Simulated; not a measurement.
# Binding across the interface in twisted Janus MoSSe bilayer, 38.21° (42 atoms)

How much energy holds the two parts of twisted Janus MoSSe bilayer, 38.21° (42 atoms) together, how does it fall off with distance, and how much does it hang on the functional?

Program: an electronic-structure code. Level of theory: Kohn-Sham DFT, RPBE+D3(BJ), PAW (set soft_2), plane waves. Results are calculated unless marked as measured.

**1. The starting structure**

The cell holds 42 atoms: 14 Mo, 14 S and 14 Se. Its edges and angles: a = 8.519 Å, b = 8.519 Å, c = 23.690 Å, α = 90.0°, β = 90.0°, γ = 120.0°. It derives from MoSeS (Janus MoSSe). Janus MoSSe (a = 3.22 Å) under Janus MoSSe (a = 3.22 Å), bilayer, commensurate cell of 7 unit cells a layer, twist 38.21 deg; facing planes 3.23 Å apart; 14 Å of vacuum; layers as built, displaced by a Gaussian of 0.01 Å. Regions: layer 1, 21 atoms (7 Mo, 7 S and 7 Se); layer 2, 21 atoms (7 Mo, 7 S and 7 Se). Vacuum lies along c.

**2. Single point at the start**

A single point comes first, to see the forces before anything moves.

Input file input.yaml:

```yaml
crystal:
  lattice:
    - [8.5193, 0.0, 0.0]
    - [-4.25965, 7.37793, 0.0]
    - [0.0, 0.0, 23.69]
  atoms:
    - { symbol: Mo, position: [0.18883, 0.23757, 0.36694] }
    - { symbol: S, position: [0.23622, 0.0458, 0.43194] }
    - { symbol: Se, position: [0.2383, 0.04949, 0.29615] }
    - { symbol: Mo, position: [0.33419, 0.66796, 0.36736] }
    - { symbol: S, position: [0.38318, 0.47858, 0.43138] }
    - { symbol: Se, position: [0.38026, 0.47647, 0.29591] }
    - { symbol: Mo, position: [0.4772, 0.09571, 0.36736] }
    - { symbol: S, position: [0.52383, 0.90711, 0.43156] }
    - { symbol: Se, position: [0.52386, 0.90512, 0.2959] }
    - { symbol: Mo, position: [0.6196, 0.52406, 0.36705] }
    - { symbol: S, position: [0.66609, 0.33308, 0.43154] }
    - { symbol: Se, position: [0.66519, 0.3355, 0.29479] }
    - { symbol: Mo, position: [0.76237, 0.95294, 0.36788] }
    - { symbol: S, position: [0.8092, 0.75932, 0.43212] }
    - { symbol: Se, position: [0.80826, 0.76239, 0.29532] }
    - { symbol: Mo, position: [0.90699, 0.38228, 0.36641] }
    - { symbol: S, position: [0.95075, 0.18819, 0.43185] }
    - { symbol: Se, position: [0.9514, 0.19146, 0.29547] }
    - { symbol: Mo, position: [0.048, 0.81103, 0.36696] }
    - { symbol: S, position: [0.09094, 0.61624, 0.43234] }
    - { symbol: Se, position: [0.09492, 0.61876, 0.29577] }
    - { symbol: Mo, position: [0.61615, 0.09421, 0.63999] }
    - { symbol: S, position: [0.66551, 0.3337, 0.70423] }
    - { symbol: Se, position: [0.66571, 0.33139, 0.56735] }
    - { symbol: Mo, position: [0.47562, 0.37955, 0.64042] }
    - { symbol: S, position: [0.52566, 0.62028, 0.70449] }
    - { symbol: Se, position: [0.52327, 0.61849, 0.56785] }
    - { symbol: Mo, position: [0.19, 0.95234, 0.64003] }
    - { symbol: S, position: [0.23837, 0.19233, 0.7048] }
    - { symbol: Se, position: [0.23723, 0.18898, 0.56841] }
    - { symbol: Mo, position: [0.33386, 0.66627, 0.64036] }
    - { symbol: S, position: [0.38222, 0.90612, 0.70565] }
    - { symbol: Se, position: [0.3812, 0.90653, 0.56836] }
    - { symbol: Mo, position: [0.04698, 0.23853, 0.64063] }
    - { symbol: S, position: [0.09293, 0.47476, 0.70378] }
    - { symbol: Se, position: [0.09392, 0.47484, 0.56837] }
    - { symbol: Mo, position: [0.76362, 0.81192, 0.63981] }
    - { symbol: S, position: [0.80985, 0.04862, 0.7043] }
    - { symbol: Se, position: [0.8086, 0.04613, 0.5687] }
    - { symbol: Mo, position: [0.90326, 0.52535, 0.64017] }
    - { symbol: S, position: [0.95352, 0.76474, 0.70452] }
    - { symbol: Se, position: [0.95267, 0.76207, 0.56727] }
kpoints:
  mp_grid: { grid: [3, 3, 1] }
hamiltonian:
  xc: rpbe
  dispersion: d3bj
scf:
  occupations: { method: gaussian, width: 0.025 }
output:
  forces: true
```

Launch:

```console
> dft run input.yaml --threads 8 --pin off --max-ram 15872MiB --backend cpu --events-out ev --progress --plain --runs-dir out
```

Numbers of over 12 decimals in the logs are rounded to 6 here.

Log:

```text
Engine: dft, aarch64-unknown-linux-gnu
Pseudopotentials: kind: paw
Pseudopotential: Mo, paw, valence charge 14, recommended cutoff 420 eV (normal), Mo.paw
Pseudopotential: S, paw, valence charge 6, recommended cutoff 420 eV (normal), S.paw
Pseudopotential: Se, paw, valence charge 16, recommended cutoff 420 eV (normal), Se.paw
[... 5 lines on functional and potentials left out ...]
Crystal: 42 atoms, lattice volume = 1489.030 Å³
Basis set: ecut = 420 eV, 29173 PW (Γ), exchange–correlation on 120×120×320 points (8 copies of the dense FFT grid, shifted against one another)
Bands: 294, of which v1, the nominal top of the filled ones, is band 252 counted from 1 (251 counted from 0)
Symmetry: 1 space group operations
Space group: P1 (ITA 1), of the structure as read, at distance tolerance 1.1e-4 Å
k-points: 5 of 9 (time reversal used)
[... 10 lines on functional and potentials left out ...]
Initial density: superposition of atomic densities (neutral atoms: chi_scale 0, normalization atom), corrected by the library's trained network
Initial wavefunctions: pseudopotential atomic-orbital guess
Functional: x = rpbe, c = pbe(β = 0.066725)
SCF iter   1: F=—  HF=-158926.691266 eV  |F-HF|=—  |Δ(HF+E_count)|=         —  Δρ=4.43e-3  dr2=8.55e-1  ethr=1.77e-3  ⟨swp⟩=7.4  Hψ=5847  notcnv=0  defer=16
preconditioner: auto → Resta (q_TF=auto, 2.278 Å⁻¹)  ε∞=5.1  [insulator: Δε(μ)=1.232 eV  Ē_g=7.564 eV  σ=0.025 eV  W_gap=1.00  n_scr=286 (ndim 8)  ℏωp=15.3 eV  f_vac=0.460  D(μ)=0.00/eV (n_scr^D=0)  ε∞_Penn≈5.1  vacuum switching on, ρ_ref=4.1e-3 e/Å³]
SCF iter   2: F=—  HF=-158926.725919 eV  |F-HF|=—  |Δ(HF+E_count)|=   3.47e-2  Δρ=2.69e-3  dr2=1.97e-1  ethr=1.70e-4  ⟨swp⟩=3.0  Hψ=2113  notcnv=0  defer=184
SCF iter   3: F=—  HF=-158926.732234 eV  |F-HF|=—  |Δ(HF+E_count)|=   6.32e-3  Δρ=1.57e-3  dr2=4.51e-2  ethr=3.91e-5  ⟨swp⟩=2.4  Hψ=1786  notcnv=0  defer=174
automatic band count: iteration 3 solves 292 bands in place of 294: the levels show a gap, and the empty bands left out lie too high to hold charge; the band table lists the bands solved (type scf.n_extra_bands for more)
SCF iter   4: F=—  HF=-158926.745244 eV  |F-HF|=—  |Δ(HF+E_count)|=   1.30e-2  Δρ=7.88e-4  dr2=2.20e-2  ethr=8.95e-6  ⟨swp⟩=3.4  Hψ=2231  notcnv=0  defer=171
SCF iter   5: F=—  HF=-158926.744679 eV  |F-HF|=—  |Δ(HF+E_count)|=   5.65e-4  Δρ=2.92e-4  dr2=3.55e-3  ethr=4.37e-6  ⟨swp⟩=2.2  Hψ=1805  notcnv=0  defer=171
SCF iter   6: F=—  HF=-158926.744733 eV  |F-HF|=—  |Δ(HF+E_count)|=   5.36e-5  Δρ=1.85e-4  dr2=1.13e-3  ethr=7.04e-7  ⟨swp⟩=2.6  Hψ=2129  notcnv=0  defer=165
SCF iter   7: F=—  HF=-158926.744842 eV  |F-HF|=—  |Δ(HF+E_count)|=   1.10e-4  Δρ=7.97e-5  dr2=1.48e-4  ethr=2.24e-7  ⟨swp⟩=2.0  Hψ=1779  notcnv=0  defer=165
SCF iter   8: F=—  HF=-158926.744942 eV  |F-HF|=—  |Δ(HF+E_count)|=   9.98e-5  Δρ=3.39e-5  dr2=2.51e-5  ethr=2.93e-8  ⟨swp⟩=2.2  Hψ=2004  notcnv=0  defer=165
SCF iter   9: F=—  HF=-158926.743518 eV  |F-HF|=—  |Δ(HF+E_count)|=   1.42e-3  Δρ=1.98e-5  dr2=1.38e-5  ethr=4.97e-9  ⟨swp⟩=2.6  Hψ=1956  notcnv=0  defer=165
SCF iter  10: F=—  HF=-158926.743523 eV  |F-HF|=—  |Δ(HF+E_count)|=   5.09e-6  Δρ=1.33e-5  dr2=7.39e-6  ethr=2.74e-9  ⟨swp⟩=2.0  Hψ=1785  notcnv=0  defer=165
SCF iter  11: F=—  HF=-158926.743524 eV  |F-HF|=—  |Δ(HF+E_count)|=   1.08e-6  Δρ=4.27e-6  dr2=4.68e-7  ethr=1.47e-9  ⟨swp⟩=2.0  Hψ=1779  notcnv=0  defer=165
SCF iter  12: F=—  HF=-158926.743525 eV  |F-HF|=—  |Δ(HF+E_count)|=   9.79e-7  Δρ=2.27e-6  dr2=1.72e-7  ethr=9.28e-11  ⟨swp⟩=3.0  Hψ=2519  notcnv=0  defer=165
SCF iter  13: F=—  HF=-158926.743526 eV  |F-HF|=—  |Δ(HF+E_count)|=   2.01e-7  Δρ=1.48e-6  dr2=1.06e-7  ethr=1.98e-11  ⟨swp⟩=4.2  Hψ=4606  notcnv=0
SCF iter  14: F=-158926.743526 eV  HF=-158926.743526 eV  |F-HF|=8.67e-9  |Δ(HF+E_count)|=   2.65e-8  Δρ=7.77e-7  dr2=2.55e-8  ethr=1.98e-11  ⟨swp⟩=4.0  Hψ=3635  notcnv=0
SCF 1 converged in 14 iterations: F = -158926.743526 eV  dr2 = 2.55e-8
  greatest PAW one-centre occupation: 1.000 electrons in one spin orbital (limit 2), on the Se atom at site 23 (counted from 0), in its partial waves of l = 2
SCF converged after 14 iterations
Free energy (F): -158926.743526 eV
Harris-Foulkes:  -158926.743526 eV  (|F-HF|=8.67e-9)
Internal energy: -158926.743526 eV  (E = F + TS)
E sigma→0 (E₀):  -158926.743526 eV
Fermi energy:    4.359659 eV
--- Per-component energies (eV) ---
  E_band       = -10770.260618
  E_kinetic    = 9353.847817
  E_local      = -409892.605305  (includes V_loc(G=0)·N_el)
  E_nonlocal   = -5985.316637
  E_hartree    = 200274.756906
  E_xc         = -5410.366881
  E_vxc        = -5823.519944  (∫ρ·V_xc dr)
  E_paw        = -80194.340078  (= ΣΔE_a)
  E_vpaw       = 1027.800603  (= ΣTr[D̂ρ^β])
  E_aug_tail   = -0.007711  (compensation charges beyond the density's cutoff)
  E_ewald      = 133017.423150
  E_disp       = -84.503287  (pairwise vdW)
  E_core_change = -5.631498  (= ΣΔE_core)
  E_smearing   = -0.000000  (= −TS)
  E_closure    = -0.000000  (closes the sum)
  Σ components = -158926.743526   (vs F -158926.743526, Δ=0.00e0)
--- Forces (eV/Å), atoms counted from 1 ---
  atom   1  Mo     0.14761524     0.16544314     0.35838205
  atom   2  S      0.07700621     0.15640983    -0.51433082
  atom   3  Se     0.10068486    -0.06729662     0.42383258
  atom   4  Mo    -0.29088654    -0.06980287     0.14633263
  atom   5  S     -0.13369928    -0.27373909    -0.39883196
  atom   6  Se     0.01056707     0.02449862     0.57245611
  atom   7  Mo    -0.30782561     0.14796577    -0.18637342
  atom   8  S      0.15645947    -0.14368841    -0.23302889
  atom   9  Se     0.07522699     0.03810711     0.61068635
  atom  10  Mo    -0.07327443     0.04893775    -0.01040884
  atom  11  S      0.18653801     0.09615507    -0.75035615
  atom  12  Se     0.25827264    -0.15259802     0.83705472
  atom  13  Mo    -0.05908985    -0.15329436    -0.39870734
  atom  14  S     -0.09210749     0.21014740    -0.53861362
[...]
atom  41  S     -0.04287660    -0.11484901    -0.50093154
  atom  42  Se     0.00623082     0.07761056     0.79791419
  max |Σ_I F_I| component: 7.84e-5 eV/Å
```

Run time: 99 s. Hardware: 8 threads of Arm Neoverse N1, shared host; peak memory 8.4 GiB; 13 min of CPU time.

The r.m.s. force at the start is 0.35 eV/Å.

**3. Relaxation**

With the cell held, the atoms are moved downhill towards a nearby minimum.

Input file input.yaml:

```yaml
crystal:
  lattice:
    - [8.5193, 0.0, 0.0]
    - [-4.25965, 7.37793, 0.0]
    - [0.0, 0.0, 23.69]
  atoms:
    [... the 42 atom lines of step 2 ...]
kpoints:
  mp_grid: { grid: [3, 3, 1] }
hamiltonian:
  xc: rpbe
  dispersion: d3bj
scf:
  occupations: { method: gaussian, width: 0.025 }
output:
  forces: true
relax:
  f_tol: 0.05
  max_steps: 120
```

Log:

```text
[...]
Crystal: 42 atoms, lattice volume = 1489.030 Å³
Basis set: ecut = 420 eV, 29173 PW (Γ), exchange–correlation on 120×120×320 points (8 copies of the dense FFT grid, shifted against one another)
Bands: 303, of which v1, the nominal top of the filled ones, is band 252 counted from 1 (251 counted from 0)
Symmetry: 1 space group operations
[...]
k-points: 5 of 9 (time reversal used)
[...]
SCF iter   1: F=—  HF=-158926.701754 eV  |F-HF|=—  |Δ(HF+E_count)|=         —  Δρ=4.43e-3  dr2=8.56e-1  ethr=1.77e-3  ⟨swp⟩=7.4  Hψ=6036  notcnv=0  defer=50
[...]
SCF iter   8: F=—  HF=-158926.743496 eV  |F-HF|=—  |Δ(HF+E_count)|=   1.02e-4  Δρ=3.31e-5  dr2=2.22e-5  ethr=2.51e-8  ⟨swp⟩=2.0  Hψ=2016  notcnv=0  defer=220
SCF iter   9: F=-158926.743515 eV  HF=-158926.743519 eV  |F-HF|=4.21e-6  |Δ(HF+E_count)|=   2.29e-5  Δρ=1.87e-5  dr2=1.31e-5  ethr=4.41e-9  ⟨swp⟩=4.0  Hψ=4255  notcnv=0
SCF 1 converged in 9 iterations: F = -158926.743515 eV  dr2 = 1.31e-5
[...]
relax step   1: F+E_penalty+E_count = -158926.74351486 eV  Δ(F+E_penalty+E_count) = +0.000e0 eV  max|allowed force component| = 1.069e0 eV/Å  Δτ_max = 0.0000 Å  (9 SCF iters, dr2 threshold 6.25e-5 eV, accepted)
[...]
relax step   2: F+E_penalty+E_count = -158927.08373528 eV  Δ(F+E_penalty+E_count) = -3.402e-1 eV  max|allowed force component| = 1.281e0 eV/Å  Δτ_max = 0.1951 Å  (9 SCF iters, dr2 threshold 7.14e-5 eV, accepted)
[...]
relax step   3: F+E_penalty+E_count = -158927.58174901 eV  Δ(F+E_penalty+E_count) = -4.980e-1 eV  max|allowed force component| = 5.135e-1 eV/Å  Δτ_max = 0.1923 Å  (9 SCF iters, dr2 threshold 1.00e-4 eV, accepted)
relax step   4: F+E_penalty+E_count = -158927.62358959 eV  Δ(F+E_penalty+E_count) = -4.184e-2 eV  max|allowed force component| = 1.455e-1 eV/Å  Δτ_max = 0.0592 Å  (7 SCF iters, dr2 threshold 4.24e-5 eV, accepted)
[...]
relax step   5: F+E_penalty+E_count = -158927.62954624 eV  Δ(F+E_penalty+E_count) = -5.957e-3 eV  max|allowed force component| = 1.038e-2 eV/Å  Δτ_max = 0.0147 Å  (10 SCF iters, accepted)
SCF converged after 10 iterations
Free energy (F): -158927.629546 eV
[...]
Internal energy: -158927.629546 eV  (E = F + TS)
E sigma→0 (E₀):  -158927.629546 eV
Fermi energy:    4.541262 eV
[...]
Σ components = -158927.629546   (vs F -158927.629546, Δ=0.00e0)
--- Forces (eV/Å), atoms counted from 1 ---
  atom   1  Mo     0.00223444    -0.00177211     0.00148803
  atom   2  S      0.00172550     0.00063713     0.00022781
  atom   3  Se    -0.00040305     0.00019699     0.00031741
  atom   4  Mo     0.00015253    -0.00003936     0.00113036
[...]
atom  42  Se     0.00007486     0.00045154    -0.00368475
  max |Σ_I F_I| component: 4.27e-6 eV/Å
--- Relaxed structure (5 steps of the walk, 5 accepted, 0 SCFs on fresh bases) ---
  F+E_penalty+E_count = -158927.62954624 eV   max|allowed force component| = 1.038e-2 eV/Å
  atoms:
    - { symbol: Mo, position: [0.190596, 0.236580, 0.378610] }
    - { symbol: S, position: [0.236407, 0.043490, 0.442110] }
    - { symbol: Se, position: [0.237469, 0.046133, 0.308410] }
    - { symbol: Mo, position: [0.332900, 0.666926, 0.379967] }
[...]
- { symbol: Se, position: [0.956235, 0.763002, 0.558064] }
```

It took 5.8 min on 8 threads; peak memory 8.7 GiB; 46 min of CPU time.

The relaxation converged after 5 steps, 0.886 eV below its start, with a largest force component of 0.010 eV/Å.

(Continued in part 2 of 3.)

[Logs are printed without paths, hosts, clocks, repeated set-up lines and the standing remarks that a program may print on its own settings, such as how far it seeks lower states.]

[Hosts, paths, dates, database ids (printed as entryN), source tags and the programs' standing remarks are cut or masked in the printed files.]
